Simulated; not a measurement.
WSeS monolayer, Janus: phonons and vibrational spectra. The cell holds 3 atoms: 1 W, 1 S and 1 Se. Cell: a = 3.207 Å, b = 3.207 Å, c = 30.400 Å, α = 90.0°, β = 90.0°, γ = 120.0°. Vacuum lies along c. The calculation used DFT PBEsol, scalar-relativistic, plane waves, PAW, with cutoff 420 eV, 12×12×1 k-mesh, 6×6×1 q-mesh, fixed occupations in one of its runs. The space group after relaxation (within 0.01 Å) is P3m1 and the area per atom is 2.97 Å². The gap on the k-mesh is 1.83 eV and the highest optical mode at the zone centre (no LO-TO term) is 419 cm⁻¹. The lowest optical zone-centre mode is 203 cm⁻¹ and the largest Born charge (third of the trace) is -0.685 e. The lowest mode on the q mesh (acoustic modes at Γ apart) is 35.6 cm⁻¹ and the highest frequency on the path or at a solved wavevector is 419 cm⁻¹. The zero-point energy per atom is 43.3 meV, the heat capacity at 300 K is 22.1 J/(mol atoms K) and the vibrational entropy at 300 K is 27.1 J/(mol atoms K). The imaginary modes on the 6×6×1 q mesh are none. It took 5 runs, 15 min in all on 8 threads of Arm Neoverse V1, shared host (the runs of this entry). The structure is a minimum as far as tested: no mode is imaginary at the 7 irreducible wavevectors of the 6×6×1 mesh, and the softest away from the acoustic zeros lies at 36 cm⁻¹. Without the field, the optical modes at Γ span 203 to 419 cm⁻¹. Values taken over the cell's volume include its vacuum. The program's warnings: phonon interpolation lacks quadrupole term. In a sheet or slab the interpolated bending branch near Γ is rough, since the rotational sum rule isn't imposed. The program warns that the interpolation holds no quadrupole term, so branches close to Γ can be off in this crystal. Spin-orbit coupling is left out, which can matter for the heavy elements here. The starting cell was built on a prototype and not taken from a measurement. These are harmonic frequencies at zero temperature: anharmonic shifts, linewidths and thermal expansion are left out.

[Hosts, paths, dates, database ids (printed as entryN), source tags and the programs' standing remarks are cut or masked in the printed files.]
